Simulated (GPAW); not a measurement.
# 2H-LaBr2 monolayer in an electric field

How does 2H-LaBr2 monolayer screen a perpendicular field?

Calculated with GPAW 26.7.0; GPAW, PAW setups; layer in a repeated cell with vacuum, relaxation of atoms and in-plane cell, in the first sound run; inputs show where later runs differ.

This is a report of a sequence of runs, with most program output left out.

### 1. The starting structure

The cell holds 3 atoms: 2 Br and 1 La. Cell: a = 4.191 Å, b = 4.191 Å, c = 22.147 Å, α = 90.0°, β = 90.0°, γ = 120.0°. Vacuum lies along c.

### 2. Relaxing the atoms

The atoms are relaxed first, since the surface dipole, and with it the work function, follows the positions of the outer layers.

Contents of run.py:

```python
import json
import numpy as np
from ase import Atoms
from ase.filters import FrechetCellFilter
from ase.optimize import BFGS
from gpaw import GPAW, PW

slab = Atoms(
    ['Br', 'La', 'Br'],
    positions=[
        [-0.00000, 2.41975, 9.00000],
        [0.00000, 0.00000, 11.07330],
        [-0.00000, 2.41975, 13.14661]],
    cell=[[4.19113, 0.0, 0.0], [-2.09557, 3.62963, 0.0], [0.0, 0.0, 22.1466]],
    pbc=[True, True, True])

slab.calc = GPAW(mode=PW(600), xc='PBE', kpts={'size': (9, 9, 1), 'gamma': True},
                 occupations={'name': 'fermi-dirac', 'width': 0.05}, nbands='160%',
                 convergence={'density': 1e-05}, maxiter=200,
                 symmetry={'tolerance': 1e-3}, txt='slab.txt')
result = {}
# The in-plane cell is free; stress needs a cell that repeats along all three vectors
path = []
opt = BFGS(FrechetCellFilter(slab, mask=[1, 1, 0, 0, 0, 1]), maxstep=0.2)
opt.attach(lambda: path.append((slab.get_potential_energy(), slab.positions.tolist(), slab.get_forces().tolist())))
result['relaxed'] = bool(opt.run(fmax=0.02, steps=45))
result['path'] = path
result['cell'] = slab.cell.tolist()
print('in-plane lattice', slab.cell.cellpar().round(4)[[0, 1, 5]])
energy = slab.get_potential_energy()
fermi = slab.calc.get_fermi_level()
v = slab.calc.get_electrostatic_potential().mean((0, 1)) - fermi
n = slab.calc.get_pseudo_density().mean((0, 1))
L = slab.cell[2, 2]
z = np.arange(len(v)) * L / len(v)
low, high = slab.positions[:, 2].min(), slab.positions[:, 2].max()
below, above = np.interp([low - 6.8, high + 6.8], z, v)
slopes = [np.interp(x, z, np.gradient(v, z)) for x in (low - 6.8, high + 6.8)]
eps = np.array([[slab.calc.get_eigenvalues(k, s) for k in range(len(slab.calc.get_ibz_k_points()))]
                for s in range(slab.calc.get_number_of_spins())]) - fermi
top, bottom = eps[eps < 0].max(), eps[eps > 0].min()
dipole = slab.get_dipole_moment()[2]
print(f'energy {energy:.4f} eV, Fermi level {fermi:.4f} eV, dipole {dipole:.5f} e A')
print(f'potential 6.8 A off the faces, from the Fermi level: lower {below:.4f} eV, upper {above:.4f} eV')
print(f'slope of the potential there: lower {slopes[0]:.5f}, upper {slopes[1]:.5f} eV/A')
print(f'nearest levels on the mesh: {top:.4f} and {bottom:.4f} eV')
print('magnetic moment', round(slab.get_magnetic_moment(), 3))
result.update(energy=energy, fermi=fermi, dipole=dipole, below=below, above=above, slopes=slopes, edges=[top, bottom],
              z=z.tolist(), v=v.tolist(), n=n.tolist(), positions=slab.positions.tolist(),
              forces=slab.get_forces(apply_constraint=False).tolist(), moments=slab.get_magnetic_moments().tolist())
json.dump(result, open('result.json', 'w'))
```

Launch:

```console
$ OMP_NUM_THREADS=1 OPENBLAS_NUM_THREADS=1 python run.py
```

The job ended after 4.7 min (1 thread of AMD EPYC 7B13 (Zen 3), shared host; peak memory 0.55 GiB).

Numbers from this step:

| Item | Value |
| --- | --- |
| dipole along the normal | 1.91e-5 e·Å |
| levels nearest the Fermi level on the mesh | -0.01494, 0.01364 eV from the Fermi level |

The electrostatic potential energy of an electron (without an applied field's), less the Fermi level, planar mean by z:

```csv
z (Å),"electrostatic potential energy of an electron (without an applied field's), less the Fermi level, planar mean (eV)"
0,3.99
1,3.99
2,3.99
3,3.99
4,3.99
5,3.99
6,3.99
7,3.95
8,3.07
9,-9.32
10,-3.22
11,-23.1
12,-3.88
13,-10.8
14,2.52
15,3.93
16,3.98
17,3.99
18,3.99
19,3.99
20,3.99
21,3.99
22,3.99
```

The pseudo valence density, planar mean oscillates, so the rows of the table below give means over windows of 1.23 Å about each position, cut where the curve ends. Its maxima inside the range that stand out by 2 % of the span (Å: e/Å³): 8.8: 0.271, 9.5: 0.299, 10.7: 0.408, 11.4: 0.408, 12.7: 0.299, 13.4: 0.271. Its minima: 9.1: 0.261, 10.0: 0.242, 11.1: 0.349, 12.1: 0.242, 13.0: 0.261.

Pseudo valence density, planar mean against z; means over each step:

```csv
z (Å),"pseudo valence density, planar mean (e/Å³)"
5.54,3.6e-5
6.77,0.00180
8.00,0.0773
9.22,0.274
10.46,0.327
11.69,0.327
12.92,0.274
14.14,0.0785
15.38,0.00185
16.61,3.7e-5
```

The relaxation lowered the energy of the cell by 0.156 eV (energies extrapolated to zero smearing; the optimiser's log prints free energies). The largest force left on a free atom is 0.015 eV/Å.

### 3. The slab's potential

With the geometry fixed, the planar mean of the potential gives the vacuum level on each side.

This step: GPAW, PAW setups; slab in vacuum (GPAW 26.7.0).

The cell differs from the one that the last finished run ended in (c 22.147 → 21.805 Å).

Changes to run.py since step 2:

```diff
@@ -3,4 +3,2 @@
 from ase import Atoms
-from ase.filters import FrechetCellFilter
-from ase.optimize import BFGS
 from gpaw import GPAW, PW
@@ -10,21 +8,14 @@
     positions=[
-        [-0.00000, 2.41975, 9.00000],
-        [0.00000, 0.00000, 11.07330],
-        [-0.00000, 2.41975, 13.14661]],
-    cell=[[4.19113, 0.0, 0.0], [-2.09557, 3.62963, 0.0], [0.0, 0.0, 22.1466]],
-    pbc=[True, True, True])
+        [-0.00000, 2.39625, 9.00000],
+        [0.00000, -0.00000, 10.90262],
+        [-0.00000, 2.39625, 12.80525]],
+    cell=[[4.15043, -0.0, 0.0], [-2.07522, 3.59438, 0.0], [0.0, 0.0, 21.8052]],
+    pbc=[True, True, False])
 
-slab.calc = GPAW(mode=PW(600), xc='PBE', kpts={'size': (9, 9, 1), 'gamma': True},
+slab.calc = GPAW(mode=PW(400), xc='PBE', kpts={'size': (9, 9, 1), 'gamma': True},
                  occupations={'name': 'fermi-dirac', 'width': 0.05}, nbands='160%',
                  convergence={'density': 1e-05}, maxiter=200,
+                 poissonsolver={'dipolelayer': 'xy'},
                  symmetry={'tolerance': 1e-3}, txt='slab.txt')
 result = {}
-# The in-plane cell is free; stress needs a cell that repeats along all three vectors
-path = []
-opt = BFGS(FrechetCellFilter(slab, mask=[1, 1, 0, 0, 0, 1]), maxstep=0.2)
-opt.attach(lambda: path.append((slab.get_potential_energy(), slab.positions.tolist(), slab.get_forces().tolist())))
-result['relaxed'] = bool(opt.run(fmax=0.02, steps=45))
-result['path'] = path
-result['cell'] = slab.cell.tolist()
-print('in-plane lattice', slab.cell.cellpar().round(4)[[0, 1, 5]])
 energy = slab.get_potential_energy()
```

Elapsed: 17 s, on 1 thread; peak memory 0.24 GiB.

This step gave:

```yaml
dipole_along_the_normal: 5.95e-4 e·Å
levels_nearest_the_fermi_level_on_the_mesh: -0.01485, 0.01374 eV from the Fermi level
upper_work_function: 3.983 eV
lower_work_function: 3.991 eV
```

Electrostatic potential energy of an electron (without an applied field's), less the Fermi level, planar mean against z:

```csv
z (Å),"electrostatic potential energy of an electron (without an applied field's), less the Fermi level, planar mean (eV)"
0.0,3.99
0.5,3.99
1.0,3.99
1.5,3.99
2.0,3.99
2.5,3.99
3.0,3.99
3.5,3.99
4.0,3.99
4.5,3.99
5.0,3.99
5.5,3.99
6.0,3.99
6.5,3.98
7.0,3.93
7.5,3.67
8.0,2.41
8.5,-3.06
9.0,-10.8
9.5,-5.21
10.0,-4.08
10.5,-14.6
11.0,-22.9
11.5,-9.04
12.0,-3.24
12.5,-8.09
13.0,-8.96
13.5,-0.0857
14.0,3.13
14.5,3.81
15.0,3.95
15.5,3.98
16.0,3.98
16.5,3.98
17.0,3.98
17.5,3.98
18.0,3.98
18.5,3.98
19.0,3.98
19.5,3.98
20.0,3.98
20.5,3.98
21.0,3.98
21.5,3.98
```

The pseudo valence density, planar mean oscillates, so the rows of the table below give means over windows of 1.25 Å about each position, cut where the curve ends. Its maxima inside the range that stand out by 2 % of the span (Å: e/Å³): 8.7: 0.275, 9.3: 0.300, 10.6: 0.404, 11.2: 0.404, 12.5: 0.300, 13.1: 0.275. Its minima: 8.9: 0.262, 10.0: 0.248, 11.0: 0.360, 11.8: 0.248, 12.9: 0.262.

The pseudo valence density, planar mean by z; means over each step:

```csv
z (Å),"pseudo valence density, planar mean (e/Å³)"
4.38,1.7e-6
5.62,8.6e-5
6.88,0.00470
8.12,0.138
9.38,0.272
10.62,0.360
11.88,0.301
13.12,0.236
14.38,0.0273
15.62,5.1e-4
16.88,9.7e-6
```

The potential is flat to 8.6e-6 eV/Å where it is read, so the vacuum is wide enough.

### 4. Field on

A uniform field along the normal polarises the slab; the atoms stay fixed, so this is the electronic response alone.

Changes to run.py since step 3:

```diff
@@ -4,2 +4,3 @@
 from gpaw import GPAW, PW
+from gpaw.external import ConstantElectricField
 
@@ -18,2 +19,3 @@
                  poissonsolver={'dipolelayer': 'xy'},
+                 external=ConstantElectricField(-0.2, [0, 0, 1]),
                  symmetry={'tolerance': 1e-3}, txt='slab.txt')
```

It took 68 s on 1 thread; peak memory 0.38 GiB.

This step gave:

| Property | Result |
| --- | --- |
| dipole along the normal | -0.08484 e·Å |
| levels nearest the Fermi level on the mesh | -0.01485, 0.01379 eV from the Fermi level |
| potential below the slab, the applied field's own ramp left out | 3.475 eV from the Fermi level |
| potential above the slab, the applied field's own ramp left out | 4.504 eV from the Fermi level |

Table of electrostatic potential energy of an electron (without an applied field's), less the Fermi level, planar mean by z:

z (Å), electrostatic potential energy of an electron (without an applied field's), less the Fermi level, planar mean (eV) and a bar from the least value:
```
      0.0        4.0 #############################
      0.5        3.5 #############################
      1.0        3.5 #############################
      1.5        3.5 #############################
      2.0        3.5 #############################
      2.5        3.5 #############################
      3.0        3.5 #############################
      3.5        3.5 #############################
      4.0        3.5 #############################
      4.5        3.5 #############################
      5.0        3.5 #############################
      5.5        3.5 #############################
      6.0        3.5 #############################
      6.5        3.5 #############################
      7.0        3.4 #############################
      7.5        3.2 #############################
      8.0        1.9 ###########################
      8.5       -3.5 #####################
      9.0      -11.1 #############
      9.5       -5.5 ###################
     10.0       -4.2 ####################
     10.5      -14.7 #########
     11.0      -22.8 
     11.5       -8.9 ###############
     12.0       -3.0 ######################
     12.5       -7.8 ################
     13.0       -8.6 ################
     13.5        0.4 #########################
     14.0        3.6 #############################
     14.5        4.3 ##############################
     15.0        4.5 ##############################
     15.5        4.5 ##############################
     16.0        4.5 ##############################
     16.5        4.5 ##############################
     17.0        4.5 ##############################
     17.5        4.5 ##############################
     18.0        4.5 ##############################
     18.5        4.5 ##############################
     19.0        4.5 ##############################
     19.5        4.5 ##############################
     20.0        4.5 ##############################
     20.5        4.5 ##############################
     21.0        4.5 ##############################
     21.5        4.4 ##############################
```

Force by atom:

```csv
atom,x (eV/Å),y (eV/Å),z (eV/Å),size
Br1,0.0000,0.0000,0.0240,0.0240
La2,0.0000,0.0000,-0.0822,0.0822
Br3,0.0000,0.0000,0.0578,0.0578
```

The dipole is now -0.0848 e Å, against 6.0e-4 in the run without a field.

### 5. Field on

Changes to run.py since step 4:

```diff
@@ -19,3 +19,3 @@
                  poissonsolver={'dipolelayer': 'xy'},
-                 external=ConstantElectricField(-0.2, [0, 0, 1]),
+                 external=ConstantElectricField(-0.1, [0, 0, 1]),
                  symmetry={'tolerance': 1e-3}, txt='slab.txt')
```

The job ended after 61 s (1 thread; peak memory 0.38 GiB).

This step gave:

- dipole along the normal: -0.04241 e·Å
- levels nearest the Fermi level on the mesh: -0.01485, 0.01375 eV from the Fermi level
- potential below the slab, the applied field's own ramp left out: 3.730 eV from the Fermi level
- potential above the slab, the applied field's own ramp left out: 4.245 eV from the Fermi level

Table of electrostatic potential energy of an electron (without an applied field's), less the Fermi level, planar mean by z:

z (Å), electrostatic potential energy of an electron (without an applied field's), less the Fermi level, planar mean (eV) and a bar from the least value:
```
      0.0        4.0 ##############################
      0.5        3.7 #############################
      1.0        3.7 #############################
      1.5        3.7 #############################
      2.0        3.7 #############################
      2.5        3.7 #############################
      3.0        3.7 #############################
      3.5        3.7 #############################
      4.0        3.7 #############################
      4.5        3.7 #############################
      5.0        3.7 #############################
      5.5        3.7 #############################
      6.0        3.7 #############################
      6.5        3.7 #############################
      7.0        3.7 #############################
      7.5        3.4 #############################
      8.0        2.2 ############################
      8.5       -3.3 ######################
      9.0      -11.0 #############
      9.5       -5.3 ###################
     10.0       -4.2 #####################
     10.5      -14.6 #########
     11.0      -22.9 
     11.5       -9.0 ###############
     12.0       -3.1 ######################
     12.5       -8.0 ################
     13.0       -8.8 ################
     13.5        0.1 #########################
     14.0        3.4 #############################
     14.5        4.1 ##############################
     15.0        4.2 ##############################
     15.5        4.2 ##############################
     16.0        4.2 ##############################
     16.5        4.2 ##############################
     17.0        4.2 ##############################
     17.5        4.2 ##############################
     18.0        4.2 ##############################
     18.5        4.2 ##############################
     19.0        4.2 ##############################
     19.5        4.2 ##############################
     20.0        4.2 ##############################
     20.5        4.2 ##############################
     21.0        4.2 ##############################
     21.5        4.2 ##############################
```

The dipole is now -0.0424 e Å, against 6.0e-4 in the run without a field.

### 6. Field on

Changes to run.py since step 5:

```diff
@@ -19,3 +19,3 @@
                  poissonsolver={'dipolelayer': 'xy'},
-                 external=ConstantElectricField(-0.1, [0, 0, 1]),
+                 external=ConstantElectricField(-0.05, [0, 0, 1]),
                  symmetry={'tolerance': 1e-3}, txt='slab.txt')
```

It took 63 s on 1 thread; peak memory 0.38 GiB.

### 7. In a field

Changes to run.py since step 6:

```diff
@@ -19,3 +19,3 @@
                  poissonsolver={'dipolelayer': 'xy'},
-                 external=ConstantElectricField(-0.05, [0, 0, 1]),
+                 external=ConstantElectricField(0.05, [0, 0, 1]),
                  symmetry={'tolerance': 1e-3}, txt='slab.txt')
```

It took 68 s on 1 thread; peak memory 0.38 GiB.

The electrostatic potential energy of an electron (without an applied field's), less the Fermi level, planar mean by z:

```csv
z (Å),"electrostatic potential energy of an electron (without an applied field's), less the Fermi level, planar mean (eV)"
0.0,3.99
0.5,4.12
1.0,4.12
1.5,4.12
2.0,4.12
2.5,4.12
3.0,4.12
3.5,4.12
4.0,4.12
4.5,4.12
5.0,4.12
5.5,4.12
6.0,4.11
6.5,4.10
7.0,4.05
7.5,3.79
8.0,2.53
8.5,-2.96
9.0,-10.7
9.5,-5.15
10.0,-4.05
10.5,-14.6
11.0,-22.9
11.5,-9.06
12.0,-3.29
12.5,-8.16
13.0,-9.05
13.5,-0.190
14.0,3.02
14.5,3.69
15.0,3.82
15.5,3.85
16.0,3.86
16.5,3.86
17.0,3.86
17.5,3.86
18.0,3.86
18.5,3.86
19.0,3.86
19.5,3.86
20.0,3.86
20.5,3.86
21.0,3.86
21.5,3.88
```

### 8. In a field

Changes to run.py since step 7:

```diff
@@ -19,3 +19,3 @@
                  poissonsolver={'dipolelayer': 'xy'},
-                 external=ConstantElectricField(0.05, [0, 0, 1]),
+                 external=ConstantElectricField(0.1, [0, 0, 1]),
                  symmetry={'tolerance': 1e-3}, txt='slab.txt')
```

Elapsed: 63 s, on 1 thread; peak memory 0.38 GiB.

The dipole is now 0.0424 e Å, against 6.0e-4 in the run without a field.

(Continued in part 2 of 2.)

[Logs are printed without paths, hosts, clocks, repeated set-up lines and the standing remarks that a program may print on its own settings, such as how far it seeks lower states.]

[Hosts, paths, dates, database ids (printed as entryN), source tags and the programs' standing remarks are cut or masked in the printed files.]
